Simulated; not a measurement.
## VSe2 monolayer (2H): phonon inputs changed

Wanted: the effect of changed and faulty phonon settings on VSe2 monolayer (2H).

Main program and level: unnamed code; DFT LDA, scalar-relativistic, plane waves, PAW.

## Step 1: Starting point

The cell holds 3 atoms: 1 V and 2 Se. Cell: a = 3.230 Å, b = 3.230 Å, c = 30.460 Å, α = 90.0°, β = 90.0°, γ = 120.0°. Vacuum lies along c.

## Step 2: Modes at Γ

The cell comes from relaxations at this level that are not shown. The zone centre comes first: it holds the modes that light can see, as far as symmetry allows. No field response is asked, since the mesh shows no gap.

The input, input.yaml:

```yaml
crystal:
  lattice:
    - [3.2304968808, 0.0, 0.0]
    - [-1.6152484404, 2.7976923656, 0.0]
    - [0.0, 0.0, 30.46]
  atoms:
    - { symbol: V, position: [0.3333333333, 0.6666666667, 0.3282994091], spin: 0.52 }
    - { symbol: Se, position: [0.6666666667, 0.3333333333, 0.3801739302] }
    - { symbol: Se, position: [0.6666666667, 0.3333333333, 0.276424888] }
  periodic: [true, true, false]
kpoints:
  mp_grid: { grid: [18, 18, 1] }
hamiltonian:
  xc: lda
scf:
  occupations: { method: gaussian, width: 0.15 }
output:
  eigenvalues: true
  populations: true
magnetization:
  spin_polarized: true
phonons:
  method: dfpt
```

Run with:

```sh
$ dft run input.yaml --threads 8 --pin off --max-ram 14336MiB --backend cpu --events-out ev --progress --plain --runs-dir out
```

Numbers of over 12 decimals in the logs are rounded to 6 here.

Output:

```text
Warning: crystal.symmetry: narrowed to the stabiliser of the run's FFT grids — unitary ops 12 → 6. A phonons.method: dfpt run fills in the rows of the dynamical matrix that it does not solve by its symmetry operations, which is exact only for operations that map its FFT grids onto themselves: filled in by any other, the frequencies could depend on the order in which like atoms are typed, or, by more than the grids' own error, on where the crystal sits among the grids' points. Excluded: 6 operations. The run can therefore solve more perturbations, solve them on more k-points, or both, and cost more. [rest of the remark cut]
Engine: dft, x86_64-unknown-linux-gnu
Pseudopotentials: kind: paw
Pseudopotential: V, paw, valence charge 13, recommended cutoff 420 eV (normal), V.paw
Pseudopotential: Se, paw, valence charge 16, recommended cutoff 420 eV (normal), Se.paw
Functional definition: SPW92
  exchange = slater_x
  correlation = pw_c
Crystal: 3 atoms, lattice volume = 275.296 Å³
Basis set: ecut = 420 eV, 5501 PW (Γ), exchange–correlation on 48×48×432 points (8 copies of the dense FFT grid, shifted against one another)
Bands: 28, of which v1, the nominal top of the filled ones, is band 23 counted from 1 (22 counted from 0)
Symmetry: 12 space group operations
Space group: P-6m2 (ITA 187), of the structure as read, at distance tolerance 6.5e-5 Å
Magnetic group: BNS 187.209 (UNI 1439), of the structure as read, at distance tolerance 6.5e-5 Å
k-points: 37 of 324 (time reversal used)
Non-local potential: V, projectors of the file, l = 0: 3, l = 1: 2, l = 2: 3, l = 3: 1
Non-local potential: Se, projectors of the file, l = 0: 2, l = 1: 2, l = 2: 3, l = 3: 1
PAW form: soft (Blöchl's): semilocal exchange-correlation on the pseudo side does not see the compensation charge
PAW frozen core: V, regenerated for the run's functional, and the local potential with it (the file was generated under x = pbe(κ = 0.804, μ = 0.219515), c = pbe(β = 0.066725))
PAW frozen core: Se, regenerated for the run's functional, and the local potential with it (the file was generated under x = pbe(κ = 0.804, μ = 0.219515), c = pbe(β = 0.066725))
PAW one-centre angular grid: V, 590 points (default); XC on 64 Gauss nodes
PAW one-centre angular grid: Se, 590 points (default); XC on 64 Gauss nodes
Initial density: superposition of atomic densities (neutral atoms: chi_scale 0, normalization atom)
Starting moments: Σ|m| = 0.52 μB on 1 of 3 sites
Initial wavefunctions: pseudopotential atomic-orbital guess
Functional: x = slater, c = lda
SCF 1 converged in 14 iterations: F = -13629.006192 eV  dr2 = 2.16e-11
  greatest PAW one-centre occupation: 1.000 electrons in one spin orbital (limit 2), on the Se atom at site 2 (counted from 0), in its partial waves of l = 2
a single point of the input's cell can leave the moments in the input for a lower state (scf.lower_state_search): this run first made a single point of its cell. This run's own SCFs start from the density of the state that the single point found, with the moments in the input. The single point stayed on the moments in the input.
k-points: 91 of 324 (irreducible under 2 space group operations, time reversal used)
Initial density: read from a saved state, or passed on in memory by an earlier SCF of this step, an earlier step, the calling program or the single point that the run made first
Starting moments: Σ|m| = 0.52 μB on 1 of 3 sites; this step starts from the density that it was given
iter 1 solved again at ethr=2.26e-7 eV; its pass at ethr=3.10e-3 eV (dr2=1.02e-4 eV) is discarded
SCF iter   1: F=—  HF=-13629.006196 eV  |F-HF|=—  |Δ(HF+E_count)|=         —  Δρ=1.05e-6 (↑1.05e-6 ↓9.92e-7)  dr2=7.22e-9  dr2_m=1.35e-11  M=0.578 μB ∫|m|=0.639 μB  β_m=0.65  ethr=2.26e-7  ⟨swp⟩=6.2  Hψ=51557  notcnv=0
eigensolver tolerance schedule: the retry pair's looser diagonalisation over-reported the residual by 14082.49 of it (diagonalisation noise at an unbounded share of the residual, at the tolerance the schedule requests for it); recorded, not acted on — ethr = c·dr2/N_el stays at c = 1.0e-1
preconditioner: auto → LDOS  [metal: Δε(μ)=0.023 eV  Ē_g=7.885 eV  σ=0.150 eV  W_gap=0.09  n_scr=16 (ndim 8)  ℏωp=9.2 eV  f_vac=0.772  D(μ)=2.53/eV (n_scr^D=12)]
spin=Collinear: LDOS preconditioning applied to the charge; magnetization (m = ρ↑ − ρ↓) channel mixes plain (no charge-response kernel on spin).
SCF iter   2: F=—  HF=-13629.006192 eV  |F-HF|=—  |Δ(HF+E_count)|=   3.51e-6  Δρ=1.57e-6 (↑1.57e-6 ↓7.79e-7)  dr2=1.11e-8  dr2_m=7.10e-10  M=0.578 μB ∫|m|=0.639 μB  β_m=0.30  ethr=1.60e-11  ⟨swp⟩=5.9  Hψ=17690  notcnv=0
SCF iter   3: F=—  HF=-13629.006192 eV  |F-HF|=—  |Δ(HF+E_count)|=   1.11e-9  Δρ=6.40e-7 (↑6.40e-7 ↓3.79e-7)  dr2=1.94e-9  dr2_m=7.26e-11  M=0.578 μB ∫|m|=0.639 μB  β_m=0.65  ethr=1.60e-11  ⟨swp⟩=2.4  Hψ=7571  notcnv=0
SCF iter   4: F=—  HF=-13629.006192 eV  |F-HF|=—  |Δ(HF+E_count)|=   1.16e-9  Δρ=2.69e-7 (↑2.69e-7 ↓1.70e-7)  dr2=3.41e-10  dr2_m=1.14e-11  M=0.578 μB ∫|m|=0.639 μB  β_m=0.82  ethr=4.32e-12  ⟨swp⟩=3.1  Hψ=10090  notcnv=0
SCF iter   5: F=—  HF=-13629.006192 eV  |F-HF|=—  |Δ(HF+E_count)|=  6.37e-11  Δρ=1.28e-7 (↑1.28e-7 ↓9.50e-8)  dr2=8.58e-11  dr2_m=1.16e-12  M=0.578 μB ∫|m|=0.639 μB  β_m=0.73  ethr=1.00e-12  ⟨swp⟩=2.0  Hψ=6350  notcnv=0
SCF iter   6: F=—  HF=-13629.006192 eV  |F-HF|=—  |Δ(HF+E_count)|=  1.82e-12  Δρ=4.70e-8 (↑4.70e-8 ↓4.32e-8)  dr2=1.31e-11  dr2_m=4.14e-14  M=0.578 μB ∫|m|=0.639 μB  β_m=0.50  ethr=1.00e-12  ⟨swp⟩=1.9  Hψ=5892  notcnv=0
SCF iter   7: F=—  HF=-13629.006192 eV  |F-HF|=—  |Δ(HF+E_count)|=  9.09e-12  Δρ=5.85e-8 (↑5.85e-8 ↓5.12e-8)  dr2=2.04e-11  dr2_m=7.43e-14  M=0.578 μB ∫|m|=0.639 μB  β_m=0.27  ethr=1.00e-12  ⟨swp⟩=12.3  Hψ=28586  notcnv=0
SCF iter   8: F=—  HF=-13629.006192 eV  |F-HF|=—  |Δ(HF+E_count)|=  7.28e-11  Δρ=4.61e-8 (↑4.61e-8 ↓3.99e-8)  dr2=1.36e-11  dr2_m=4.22e-14  M=0.578 μB ∫|m|=0.639 μB  β_m=0.20  ethr=1.00e-12  ⟨swp⟩=1.0  Hψ=5096  notcnv=0
SCF iter   9: F=-13629.006192 eV  HF=-13629.006192 eV  |F-HF|=7.82e-11  |Δ(HF+E_count)|=  3.64e-12  Δρ=2.77e-8 (↑2.77e-8 ↓2.47e-8)  dr2=5.40e-12  dr2_m=1.25e-14  M=0.578 μB ∫|m|=0.639 μB  ethr=1.00e-12  ⟨swp⟩=6.1  Hψ=20717  notcnv=0
SCF 2 converged in 9 iterations: F = -13629.006192 eV  dr2 = 5.40e-12
DFPT response loops at Γ: preconditioner auto → none (partly filled bands, converged f_vac=0.772); β = 0.30; Broyden in place of MSR1
SCF converged after 9 iterations
Magnetization: 0.5779 μB (22.7889 up, 22.2111 down)
Absolute magnetization: 0.6385 μB (∫|ρ↑−ρ↓|, with the PAW one-centre terms)
Spin contamination: 0.0061 ħ² per cell (⟨S²⟩ above its minimum at these occupations)
Per-site moments (μB) at R_I (Å): [(0.473665, 1.008342), (-0.00665271, 1.008342), (-0.00665271, 1.008342)]
Free energy (F): -13629.006192 eV
Harris-Foulkes:  -13629.006192 eV  (|F-HF|=7.82e-11)
Internal energy: -13628.977676 eV  (E = F + TS)
E sigma→0 (E₀):  -13628.991934 eV
Entropy (-TS):   -0.028517 eV (-9.506 meV/atom)
Fermi energy:    -5.672265 eV
--- Per-component energies (eV) ---
  E_band       = -1639.237213
  E_kinetic    = 577.863871
  E_local      = -126949.364469  (includes V_loc(G=0)·N_el)
  E_nonlocal   = -1219.024513
  E_hartree    = 63043.452046
  E_xc         = -338.147696
  E_vxc        = -363.949054  (∫ρ·V_xc dr)
  E_paw        = -4715.575664  (= ΣΔE_a)
  E_vpaw       = 228.333764  (= ΣTr[D̂ρ^β])
  E_aug_tail   = -0.000967  (compensation charges beyond the density's cutoff)
  E_ewald      = 55967.038843
  E_core_change = 4.780874  (= ΣΔE_core)
  E_smearing   = -0.028517  (= −TS)
  E_closure    = -0.000000  (closes the sum)
  Σ components = -13629.006192   (vs F -13629.006192, Δ=0.00e0)
--- Band table (eV; the first three rows and the last of 182) ---
  k-point 0 ↑: bands = [... 19 lower, -7.2257, -6.2822, -6.2822, -5.5766, -2.6312, -2.6312, -2.4760, -2.4760, ... 1 higher]
  k-point 1 ↑: bands = [... 19 lower, -7.1978, -6.3442, -6.2857, -5.5855, -2.8157, -2.7114, -2.5958, -2.5565, ... 1 higher]
  k-point 2 ↑: bands = [... 19 lower, -7.1166, -6.5130, -6.3372, -5.6246, -3.1959, -3.1917, -2.7738, -2.5045, ... 1 higher]
  k-point 90 ↓: bands = [... 19 lower, -8.3826, -8.3217, -6.8198, -5.3579, -3.7270, -3.4865, -3.0914, -1.9241, ... 1 higher]
--- Phonons (Γ-DFPT): 6 representative perturbations + reference, on 91 of 324 k-points (Σ response iterations 21) ---
  ASR residual: 5.910e-5 → 0.000e0 eV/Å²; symmetrization residual: 2.241e-5 eV/Å²
  The last average, over the group as it would stand without the narrowing to the FFT grids, took up to 4.061e-6 eV/Å² of the zone centre's force constants
  ASR residual per site (eV/Å²): 5.91e-5 1.11e-5 2.30e-5
  Γ frequencies (cm⁻¹): 0.00 0.00 0.00 125.93 125.93 218.51 294.50 294.50 351.36
  non-analytic LO–TO correction: not included (Born effective charges unavailable; polar crystals: no LO–TO splitting at Γ)
--- Löwdin populations: 3 sites ---
  site symbol       q [e]    m [muB]
     0      V     12.4502     0.6051
     1     Se     16.1711    -0.0194
     2     Se     16.1711    -0.0194
  spilling = 0.004614 (of n_electrons = 45.000000)
```

Run time: 3.2 min. Hardware: 8 threads of AMD EPYC 9R45, shared host; peak memory 3.4 GiB.

The column dr2 measures how far the density is from self-consistency, as an energy; F and HF (Harris–Foulkes) agree once it is small.

This step gave:

```
magnetization                                           : 0.5779 μB
absolute magnetization                                  : 0.6385 μB
site moments                                            : 0.4737, -0.006653, -0.006653 μB
gap on the k-mesh                                       : 0 eV
sum-rule residual before enforcement                    : 5.91e-5 eV/Å²
point group                                             : -6m2
area per atom                                           : 3.013 Å²
highest optical mode at the zone centre (no LO-TO term) : 351.4 cm⁻¹
lowest optical zone-centre mode                         : 125.9 cm⁻¹
```

Patterns of degenerate modes are one choice out of their space. The modes at Γ (shares of kinetic energy by element, %):

| mode | frequency (cm⁻¹) | symmetry | V % | Se % |
| --- | --- | --- | --- | --- |
| 1 | 0.0 | acoustic | 24 | 76 |
| 2 | 0.0 | acoustic | 24 | 76 |
| 3 | 0.0 | acoustic | 24 | 76 |
| 4 | 125.9 | E'' | 0 | 100 |
| 5 | 125.9 | E'' | 0 | 100 |
| 6 | 218.5 | A1' | 0 | 100 |
| 7 | 294.5 | E' | 76 | 24 |
| 8 | 294.5 | E' | 76 | 24 |
| 9 | 351.4 | A2'' | 76 | 24 |

Displacements in mode 5 (125.9 cm⁻¹), the largest set to 1:
```
V1   0.00  0.00  0.00
Se2  0.00  1.00  0.00
Se3  0.00 -1.00  0.00
```

Displacements in mode 9 (351.4 cm⁻¹), the largest set to 1:
```
V1   0.00  0.00  1.00
Se2  0.00  0.00 -0.32
Se3  0.00  0.00 -0.32
```

Before it was imposed, the acoustic sum rule was missed by 5.9e-5 eV/Å². Small misses are needed for a sound result but don't prove that mesh and cutoff are converged. The lowest optical mode is real, 126 cm⁻¹.

## Step 3: Phonons on a q mesh

Stability and thermal properties need the whole zone. Linear response on a 2×2×1 q mesh gives force constants as far as a supercell of that size would.

Edit input.yaml of step 2 so:

```diff
@@ -23 +23,10 @@
   method: dfpt
+  qmesh: [2, 2, 1]
+  temperatures: { t_max: 1000, t_step: 50 }
+  qpath:
+    path:
+      - [0.0, 0.0, 0.0]
+      - [0.5, 0.0, 0.0]
+      - [0.33333333, 0.33333333, 0.0]
+      - [0.0, 0.0, 0.0]
+    npoints: 10
```

Output:

```text
[...]
Crystal: 3 atoms, lattice volume = 275.296 Å³
Basis set: ecut = 420 eV, 5501 PW (Γ), exchange–correlation on 48×48×432 points (8 copies of the dense FFT grid, shifted against one another)
Bands: 28, of which v1, the nominal top of the filled ones, is band 23 counted from 1 (22 counted from 0)
Symmetry: 12 space group operations
[...]
k-points: 37 of 324 (time reversal used)
[...]
Starting moments: Σ|m| = 0.52 μB on 1 of 3 sites
[...]
SCF 1 converged in 14 iterations: F = -13629.006192 eV  dr2 = 2.16e-11
[...]
k-points: 37 of 324 (irreducible under 6 space group operations, time reversal used)
[...]
SCF iter   9: F=-13629.006192 eV  HF=-13629.006192 eV  |F-HF|=7.09e-11  |Δ(HF+E_count)|=  1.09e-11  Δρ=2.55e-8 (↑2.55e-8 ↓2.28e-8)  dr2=4.26e-12  dr2_m=1.73e-14  M=0.578 μB ∫|m|=0.639 μB  ethr=1.00e-12  ⟨swp⟩=6.1  Hψ=8365  notcnv=0
SCF 2 converged in 9 iterations: F = -13629.006192 eV  dr2 = 4.26e-12
phonons: the bands overlap, so this run is a metal and interpolates without the dipole-dipole term. If the crystal is really an insulator or semiconductor, its LO-TO splitting is missing
NSCF: frozen V_eff on 37 k-points
WARN: eigensolver did not converge (σ=↑ k=0): 1 band(s) unlocked after 20 sweeps at ethr=1.42e-12 eV (storage-precision floor; scheduled 1.00e-12 eV) (lowest unlocked band 27, counted from 0; max residual 2.58e-3 eV among the unlocked bands, 2.58e-3 eV over every band; other slots of this pass that fall short are told together in one closing line; warning suppressed until the next SCF loop or pass starts)
WARN: eigensolver did not converge in 74 slots of this pass, the one above among them; of largest residual over every band (σ=↑ k=26): 1 band(s) unlocked (lowest unlocked band 27, counted from 0; max residual 2.75e-2 eV among the unlocked bands, 2.75e-2 eV over every band); of lowest unlocked band (σ=↑ k=0): band 27
[...]
DFPT response loops at q = (0, 0, 0) (fractional): preconditioner auto → none (partly filled bands, converged f_vac=0.772); β = 0.30; Broyden in place of MSR1
[...]
SCF converged after 9 iterations
Magnetization: 0.5779 μB (22.7889 up, 22.2111 down)
Absolute magnetization: 0.6385 μB (∫|ρ↑−ρ↓|, with the PAW one-centre terms)
[...]
Per-site moments (μB) at R_I (Å): [(0.473665, 1.008342), (-0.0066527, 1.008342), (-0.0066527, 1.008342)]
Free energy (F): -13629.006192 eV
[...]
Internal energy: -13628.977676 eV  (E = F + TS)
E sigma→0 (E₀):  -13628.991934 eV
Entropy (-TS):   -0.028517 eV (-9.506 meV/atom)
Fermi energy:    -5.672265 eV
[...]
--- Band table (eV; the first three rows and the last of 74) ---
  k-point 0 ↑: bands = [... 19 lower, -7.2257, -6.2822, -6.2822, -5.5766, -2.6312, -2.6312, -2.4760, -2.4760, ... 1 higher]
  k-point 1 ↑: bands = [... 19 lower, -7.1978, -6.3442, -6.2857, -5.5855, -2.8157, -2.7114, -2.5958, -2.5565, ... 1 higher]
  k-point 2 ↑: bands = [... 19 lower, -7.1166, -6.5130, -6.3372, -5.6246, -3.1959, -3.1917, -2.7738, -2.5045, ... 1 higher]
  k-point 36 ↓: bands = [... 19 lower, -8.7710, -8.7370, -6.9881, -5.0352, -4.0244, -3.1926, -2.9514, -1.7274, ... 1 higher]
--- Phonons (Γ-DFPT): 6 representative perturbations + reference (Σ response iterations 21) ---
  ASR residual: 6.625e-5 → 0.000e0 eV/Å²; symmetrization residual: 7.739e-6 eV/Å²
[...]
ASR residual per site (eV/Å²): 6.63e-5 1.81e-5 3.33e-5
  Γ frequencies (cm⁻¹): 0.00 0.00 0.00 125.93 125.93 218.51 294.50 294.50 351.36
--- Phonons (arbitrary-q DFPT): 2 irreducible q on the 2×2×1 mesh ---
  q = [0.0000, 0.0000, 0.0000] (star 1, of the zone-centre solve; hermiticity 8.85e-7, symmetrization 9.80e-13, taken by the last average 2.00e-7): -0.00 -0.00 -0.00 125.93 125.93 218.51 294.50 294.50 351.36
  q = [0.0000, -0.5000, 0.0000] (star 3, 9 solved perturbations on 91 of 324 k-point pairs; hermiticity 1.67e-6, symmetrization 1.11e-11, taken by the last average 4.15e-7): 114.56 115.80 129.70 152.44 182.84 203.63 251.52 286.61 299.35
  sum rule: each row above includes the acoustic sum rule's correction from the zone centre's row sums; it moved no ω² by more than (0.59 cm⁻¹)²
  mesh force constants: q→R imaginary residual 1.14e-17; ASR residual 6.625e-5 → 0.000e0 eV/Å²; symmetrization residual 8.882e-15 eV/Å²
  interpolated dispersion: 31 rows × 9 modes
  density of states and harmonic sums: on the 22×22×1 q-mesh, interpolated from the force constants of a 2×2×1 supercell (no non-analytic term)
  largest difference from the sums on the solved wave vectors: F 1.76e-1 eV, S 2.40e-4 and C_V 6.41e-5 eV/K
  zero-point energy: 0.104610 eV/cell   skipped modes (ω ≤ 0): 3   left out of the sums: 6.89e-4 of the cell's modes: C_V's classical limit lies that fraction below 3 k_B per atom; for a crystal, a wire or a layer, F and S can be off by more, and a phonons.interpolated_qmesh denser along its periods is the remedy for the sampling
--- Löwdin populations: 3 sites ---
  site symbol       q [e]    m [muB]
     0      V     12.4502     0.6051
     1     Se     16.1711    -0.0194
     2     Se     16.1711    -0.0194
  spilling = 0.004614 (of n_electrons = 45.000000)
```

The job ended after 5.9 min (8 threads; peak memory 3.6 GiB; 19 min of CPU time).

This step gave:

| Property | Result |
| --- | --- |
| sum-rule residual before enforcement | 6.63e-5 eV/Å² |
| lowest frequency on the path | 0 cm⁻¹ |
| highest frequency on the path or at a solved wavevector | 351.4 cm⁻¹ |
| mean frequency | 187.6 cm⁻¹ |
| lowest mode on the q mesh (acoustic modes at Γ apart) | 114.6 cm⁻¹ |
| edges of the widest gap between branches, on path and mesh | 218.5, 251.5 cm⁻¹ |

Frequencies (cm⁻¹) solved at each irreducible wavevector; negative means imaginary. Frequencies by wavevector, by row:

| q in reciprocal lattice units | star | mode 1 | mode 2 | mode 3 | mode 4 | mode 5 | mode 6 | mode 7 | mode 8 | mode 9 |
| --- | --- | --- | --- | --- | --- | --- | --- | --- | --- | --- |
| 0 0 0 | 1 | 0 | 0 | 0 | 125.9 | 125.9 | 218.5 | 294.5 | 294.5 | 351.4 |
| 0 -0.5 0 | 3 | 114.6 | 115.8 | 129.7 | 152.4 | 182.8 | 203.6 | 251.5 | 286.6 | 299.4 |

Symmetry leaves 2 wavevectors to solve. The lowest mode among them, the acoustic zeros apart, lies at q = (0, -0.5, 0) and is real, 115 cm⁻¹.

[end of part 1 of 2]

[Logs are printed without paths, hosts, clocks, repeated set-up lines and the standing remarks that a program may print on its own settings, such as how far it seeks lower states.]

[Hosts, paths, dates, database ids (printed as entryN), source tags and the programs' standing remarks are cut or masked in the printed files.]
